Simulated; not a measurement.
# Dielectric response of MgSe (110) films, part 4 of 4

Wanted: ε of rocksalt MgSe (110) by finite fields on slabs, and the band edges against the vacuum where run.

Plane-wave DFT, PBEsol, built-in PAW.

So far, gap on the k-mesh (eV): step 2 (relaxation, 10 atoms, units 5) 0.774; step 11 (single point, 16 atoms, units 8, field -0.1 V/Å) 1.04; step 13 (relaxing the slab, 24 atoms, units 12) 1.21; step 14 (single point, 24 atoms, units 12, field 0.1 V/Å) 0.932; step 15 (single point, 24 atoms, units 12, field -0.1 V/Å) 0.932.

## Step 17: Field on, atoms free, 24 atoms, units 12, field 0.05 V/Å

This step: plane-wave DFT, PBEsol, built-in PAW.

The same pair of relaxations in the field for this thickness.

input.yaml

```yaml
crystal:
  lattice:
    - [3.86080303, 0.0, 0.0]
    - [0.0, 5.46, 0.0]
    - [0.0, 0.0, 39.234416639]
  atoms:
    - { symbol: Mg, position: [0.5, 0.5, 0.2373264746] }
    - { symbol: Se, position: [0.5, 0.0, 0.2277880417] }
    - { symbol: Mg, position: [0.0, 0.0, 0.2736525226] }
    - { symbol: Se, position: [0.0, 0.5, 0.2803817263] }
    - { symbol: Mg, position: [0.5, 0.5, 0.3309484397] }
    - { symbol: Se, position: [0.5, 0.0, 0.3273535484] }
    - { symbol: Mg, position: [0.0, 0.0, 0.375681233] }
    - { symbol: Se, position: [0.0, 0.5, 0.3780775074] }
    - { symbol: Mg, position: [0.5, 0.5, 0.4274784249] }
    - { symbol: Se, position: [0.5, 0.0, 0.4259008412] }
    - { symbol: Mg, position: [0.0, 0.0, 0.4746468729] }
    - { symbol: Se, position: [0.0, 0.5, 0.4759233969] }
    - { symbol: Mg, position: [0.5, 0.5, 0.5253531254] }
    - { symbol: Se, position: [0.5, 0.0, 0.5240765941] }
    - { symbol: Mg, position: [0.0, 0.0, 0.5725215735] }
    - { symbol: Se, position: [0.0, 0.5, 0.5740991527] }
    - { symbol: Mg, position: [0.5, 0.5, 0.6243187682] }
    - { symbol: Se, position: [0.5, 0.0, 0.6219224897] }
    - { symbol: Mg, position: [0.0, 0.0, 0.6690515615] }
    - { symbol: Se, position: [0.0, 0.5, 0.6726464536] }
    - { symbol: Mg, position: [0.5, 0.5, 0.7263474816] }
    - { symbol: Se, position: [0.5, 0.0, 0.719618277] }
    - { symbol: Mg, position: [0.0, 0.0, 0.7626735288] }
    - { symbol: Se, position: [0.0, 0.5, 0.7722119642] }
kpoints:
  mp_grid: { grid: [8, 6, 1] }
hamiltonian:
  xc: pbesol
scf:
  occupations: { method: fixed }
  convergence: { dr2_threshold: 1.0e-10 }
efield:
  axis: 3
  dipole_correction: true
  ramp_position: 0.97
  ramp_width: 0.06
  amplitude: 0.05
relax:
  f_tol: 0.0006
  max_steps: 70
output:
  write_potential: true
  write_density: true
  volumetric_format: npy
```

The run is started by

```bash
> dft run input.yaml --threads 4 --pin off --max-ram 12288MiB --backend cpu --events-out ev --progress --plain --runs-dir out
```

Numbers of over 12 decimals in the logs are rounded to 6 here.

What it wrote:

```text
[...]
Crystal: 24 atoms, lattice volume = 827.061 Å³
Basis set: ecut = 420 eV, 16189 PW (Γ), exchange–correlation on 54×80×540 points (8 copies of the dense FFT grid, shifted against one another)
Bands: 188, of which v1, the nominal top of the filled ones, is band 156 counted from 1 (155 counted from 0)
Symmetry: 4 space group operations
k-points: 20 of 48
[...]
- { symbol: Se, position: [0.0, 0.500000, 0.574058] }
    - { symbol: Mg, position: [0.5, 0.500000, 0.624348] }
    - { symbol: Se, position: [0.5, 0.0, 0.621908] }
    - { symbol: Mg, position: [0.0, 0.0, 0.669111] }
    - { symbol: Se, position: [0.0, 0.500000, 0.672600] }
    - { symbol: Mg, position: [0.5, 0.500000, 0.726375] }
    - { symbol: Se, position: [0.5, 0.0, 0.719629] }
    - { symbol: Mg, position: [0.0, 0.0, 0.762745] }
    - { symbol: Se, position: [0.0, 0.500000, 0.772170] }
[key lines of the parts left out:]
SCF converged after 6 iterations
Free energy (F): -88063.256695 eV
Fermi energy:    2.738057 eV
Dipole field:    D = 0.028960 V/Å  (p = 0.132367 e·Å, saw-weighted, corrected)
```

Run time: 6.9 min. Hardware: 4 threads of Arm Neoverse V1, shared host; peak memory 3.8 GiB; 27 min of CPU time.

Hardly anything moved in the relaxation; the energy changed by under 0.2 meV an atom.

The relaxation took 4 steps and lowered the energy by 3.0e-4 eV; the largest force on the free atoms ends at 3.1e-4 eV/Å.

The dipole is 0.132 e·Å, and the gap on the mesh 1.159 eV.

## Step 18: Relaxing in the field, 24 atoms, units 12, field -0.05 V/Å

The opposite sign, again from the field-free geometry; the difference of the two cancels what relaxes without a field.

Edit input.yaml of step 17 so:

```diff
@@ -42,3 +42,3 @@
   ramp_width: 0.06
-  amplitude: 0.05
+  amplitude: -0.05
 relax:
```

What it wrote:

```text
[...]
Crystal: 24 atoms, lattice volume = 827.061 Å³
Basis set: ecut = 420 eV, 16189 PW (Γ), exchange–correlation on 54×80×540 points (8 copies of the dense FFT grid, shifted against one another)
Bands: 188, of which v1, the nominal top of the filled ones, is band 156 counted from 1 (155 counted from 0)
Symmetry: 4 space group operations
k-points: 20 of 48
[...]
- { symbol: Se, position: [0.0, 0.500000, 0.574149] }
    - { symbol: Mg, position: [0.5, 0.500000, 0.624304] }
    - { symbol: Se, position: [0.5, 0.0, 0.621953] }
    - { symbol: Mg, position: [0.0, 0.0, 0.669010] }
    - { symbol: Se, position: [0.0, 0.500000, 0.672715] }
    - { symbol: Mg, position: [0.5, 0.500000, 0.726347] }
    - { symbol: Se, position: [0.5, 0.0, 0.719630] }
    - { symbol: Mg, position: [0.0, 0.0, 0.762623] }
    - { symbol: Se, position: [0.0, 0.500000, 0.772287] }
[key lines of the parts left out:]
SCF converged after 6 iterations
Free energy (F): -88063.256695 eV
Fermi energy:    2.738057 eV
Dipole field:    D = -0.028960 V/Å  (p = -0.132367 e·Å, saw-weighted, corrected)
```

Run time: 6.8 min. Hardware: 4 threads; peak memory 3.8 GiB.

Hardly anything moved in the relaxation; the energy changed by under 0.2 meV an atom.

The relaxation took 4 steps and lowered the energy by 3.0e-4 eV; the largest force on the free atoms ends at 3.1e-4 eV/Å.

The dipole is -0.132 e·Å, and the gap on the mesh 1.159 eV.

## Step 19: Response with the atoms relaxed, 24 atoms, units 12

This step: plane-wave DFT, PBEsol, built-in PAW; response to a field along the normal, atoms relaxed.

This step gave:

```
equivalent conductor thickness p/(ε₀AE) : 22.72 Å
inner field over outer field            : 0.07062
local ε in the middle                   : 14.16
```

Local field over the applied field, running mean. From the potentials at -0.05 and 0.05 V/Å; running mean over 1.93 Å, taken twice. The local field over applied field by z:

z (Å), local field over applied field and a bar from the least value:
```
        5      0.991 ##############################
        6      0.930 ############################
        7      0.748 #######################
        8      0.436 ##############
        9      0.096 ####
       10     -0.024 
       11      0.084 ###
       12      0.116 ####
       13      0.029 ##
       14      0.023 ##
       15      0.087 ###
       16      0.083 ###
       17      0.038 ##
       18      0.040 ##
       19      0.071 ###
       20      0.072 ###
       21      0.044 ##
       22      0.041 ##
       23      0.077 ###
       24      0.084 ###
       25      0.025 ##
       26      0.025 ##
       27      0.119 ####
       28      0.111 ####
       29     -0.029 
       30      0.023 ##
       31      0.370 ############
       32      0.695 #####################
       33      0.891 ###########################
       34      0.985 ##############################
```

The induced dipole is that of a conductor 22.72 Å thick.

## Step 20: Electronic ε from the series

This step: plane-wave DFT, PBEsol, built-in PAW; permittivity from the thickness series, atoms held.

Each added layer adds t(1 − 1/ε) to the dipole term, so the slope against thickness gives ε without a choice of where the film ends.

Numbers from this step:

* slope: 0.8487
* intercept of the fit: 2.567 Å
* ε of the interior: 6.607

Equivalent conductor thickness against distance between the outer atoms:

| distance between the outer atoms (Å) | equivalent conductor thickness (Å) |
| --- | --- |
| 7.82 | 9.22 |
| 13.68 | 14.2 |
| 21.36 | 20.7 |

By hand, from the thinnest and the thickest film: slope = (20.702 − 9.216) / (21.360 − 7.822) = 0.848, so ε = 1/(1 − 0.848) = 6.60.

## Step 21: Static ε from the series

This step: plane-wave DFT, PBEsol, built-in PAW; permittivity from the thickness series, atoms relaxed.

The same fit for the relaxed films. The nearer its slope lies to 1, the more ε hangs on small errors.

Numbers from this step:

```
slope                : 0.9280
intercept of the fit : 2.902 Å
ε of the interior    : 13.88
```

The equivalent conductor thickness by distance between the outer atoms:

| distance between the outer atoms (Å) | equivalent conductor thickness (Å) |
| --- | --- |
| 7.82 | 10.2 |
| 21.36 | 22.7 |

By hand, from the thinnest and the thickest film: slope = (22.725 − 10.160) / (21.361 − 7.821) = 0.928, so ε = 1/(1 − 0.928) = 13.9. One nm of such a film has the capacitance of 3.9/13.9 = 0.28 nm of SiO₂ (its equivalent oxide thickness).

## Step 22: Varying the input

This step: plane-wave DFT, PBEsol, built-in PAW.

System of this step: MgSe (110), 5 units. The cell holds 10 atoms: 5 Mg and 5 Se. Its edges and angles: a = 3.861 Å, b = 5.460 Å, c = 25.722 Å, α = 90.0°, β = 90.0°, γ = 90.0°. It derives from MgSe (rocksalt MgSe). Vacuum lies along c.

A run with a changed input: it repeats the earlier run at 0.1 V/Å, 5 units with scf.mixing.preconditioner to ldos, scf.mixing.algorithm to broyden, scf.mixing.beta to 0.5 and scf.mixing.ndim to 16.

input.yaml

```yaml
crystal:
  lattice:
    - [3.86080303, 0.0, 0.0]
    - [0.0, 5.46, 0.0]
    - [0.0, 0.0, 25.7216060506]
  atoms:
    - { symbol: Mg, position: [0.5, 0.5, 0.3599008299] }
    - { symbol: Se, position: [0.5, 0.0, 0.3479473883] }
    - { symbol: Mg, position: [0.0, 0.0, 0.4193358926] }
    - { symbol: Se, position: [0.0, 0.5, 0.4259294046] }
    - { symbol: Mg, position: [0.5, 0.5, 0.4999999693] }
    - { symbol: Se, position: [0.5, 0.0, 0.5000001223] }
    - { symbol: Mg, position: [0.0, 0.0, 0.5806639267] }
    - { symbol: Se, position: [0.0, 0.5, 0.5740706575] }
    - { symbol: Mg, position: [0.5, 0.5, 0.6400991762] }
    - { symbol: Se, position: [0.5, 0.0, 0.6520526324] }
kpoints:
  mp_grid: { grid: [8, 6, 1] }
hamiltonian:
  xc: pbesol
scf:
  occupations: { method: fixed }
  convergence: { dr2_threshold: 1.0e-10 }
  mixing: { preconditioner: ldos, algorithm: broyden, beta: 0.5, ndim: 16 }
efield:
  axis: 3
  dipole_correction: true
  ramp_position: 0.9592
  ramp_width: 0.0816
  amplitude: 0.1
output:
  write_potential: true
  write_density: true
  volumetric_format: npy
```

What it wrote:

```text
Error: inconsistent input (scf.mixing.preconditioner, scf.occupations.method): ldos needs the smeared local DOS at the Fermi level to build its model. With no smearing kernel (method: fixed, a smearing width below the step floor, tetrahedron integration, or explicit occupations) the LDOS field is never tabulated. Use a smearing scheme with a finite width, or preconditioner: auto
```

Wall time 0.03 s (4 threads); peak memory 0.031 GiB.

The program refused the input before any cycle.

The program's message: “Error: inconsistent input (scf.mixing.preconditioner, scf.occupations.method): ldos needs the smeared local DOS at the Fermi level to build its model. With no smearing kernel (method: fixed, a smearin …”

## Step 23: The same run with other settings: scf.n_extra_bands = 1

Another changed input: it repeats the earlier run at 0.1 V/Å, 5 units with scf.n_extra_bands to 1.

Edit input.yaml of step 22 so:

```diff
@@ -23,3 +23,3 @@
   convergence: { dr2_threshold: 1.0e-10 }
-  mixing: { preconditioner: ldos, algorithm: broyden, beta: 0.5, ndim: 16 }
+  n_extra_bands: 1
 efield:
```

What it wrote:

```text
[...]
Crystal: 10 atoms, lattice volume = 542.211 Å³
Basis set: ecut = 420 eV, 10639 PW (Γ)
Bands: 66, of which v1, the nominal top of the filled ones, is band 65 counted from 1 (64 counted from 0)
Symmetry: 4 space group operations
k-points: 20 of 48
[...]
SCF iter   1: F=—  HF=-36694.265585 eV  |F-HF|=—  |Δ(HF+E_count)|=         —  Δρ=2.38e-2  dr2=7.40e0  ethr=3.10e-3  p=0.117 e·Å  D=3.90e-2 V/Å  ΔV_dip=-1.00 eV  dr2_dipole=1.17e-3  V_vac-E_F(+/−)=7.65/6.36 eV  ⟨swp⟩=4.9  Hψ=4528  notcnv=0
[...]
SCF iter  13: F=-36691.677501 eV  HF=-36691.677501 eV  |F-HF|=8.73e-11  |Δ(HF+E_count)|=   3.12e-9  Δρ=1.13e-7  dr2=7.94e-11  ethr=1.00e-12  p=0.107 e·Å  D=3.58e-2 V/Å  ΔV_dip=-0.92 eV  dr2_dipole=1.05e-14  V_vac-E_F(+/−)=5.42/4.05 eV  ⟨swp⟩=2.0  Hψ=3776  notcnv=0
SCF 1 converged in 13 iterations: F = -36691.677501 eV  dr2 = 7.94e-11
[...]
SCF converged after 13 iterations
[...]
Free energy (F): -36691.677501 eV
[...]
Internal energy: -36691.677501 eV  (E = F + TS)
E sigma→0 (E₀):  -36691.677501 eV
Fermi energy:    0.096531 eV
Dipole field:    D = 0.035827 V/Å  (p = 0.107355 e·Å, saw-weighted, corrected)
Work function:   not extracted (applied field tilts the vacuum); planar V_es + V_field profile in the machine report
[...]
--- Band table (eV; the first three rows and the last of 20) ---
  k-point 0: bands = [... 61 lower, -0.7071, -0.3538, -0.0108, 0.0965, 0.8240]
  k-point 1: bands = [... 61 lower, -0.7387, -0.4104, -0.0561, 0.0546, 1.4326]
  k-point 2: bands = [... 61 lower, -0.7702, -0.5926, -0.1177, -0.0077, 2.1355]
  k-point 19: bands = [... 61 lower, -1.3803, -1.2897, -1.0012, -0.4688, 2.6817]
```

It took 30 s on 4 threads; peak memory 1.5 GiB; 1.9 min of CPU time.

Numbers from this step:

```
gap on the k-mesh       : 0.7275 eV
dipole along the normal : 0.1074 e·Å
```

```
                     quantity  this run  earlier run  difference
dipole along the normal (e·Å)    0.1074       0.1074     -2.7e-7
       gap on the k-mesh (eV)    0.7275       0.7275     -1.2e-6
```

Nothing in the table moves by 0.01 in its unit (for the dipole 0.5 % and 5e-5 e·Å).

## Step 24: Outcome

* electronic ε from the thickness series: 6.61
* static ε from the thickness series: 13.9
* local electronic ε, middle of 12 units: 6.77

**Reading.** The films give an electronic ε of 6.61 and a static ε of 13.9. The slope of the series and the field inside the thickest film give 6.61 and 6.77, in agreement. Ions raise ε from 6.61 to 13.9. The static value rests on two thicknesses alone. The in-plane lattice constants are held at typed bulk values. Semilocal functionals tend to overestimate the electronic ε a little.

[Logs are printed without paths, hosts, clocks, repeated set-up lines and the standing remarks that a program may print on its own settings, such as how far it seeks lower states.]

[Hosts, paths, dates, database ids (printed as entryN), source tags and the programs' standing remarks are cut or masked in the printed files.]

[Maps of the electrostatic potential energy from the program leave out the sawtooth potential of an applied field or a dipole correction, so their vacuum need not be flat; planar profiles and work functions include it.]
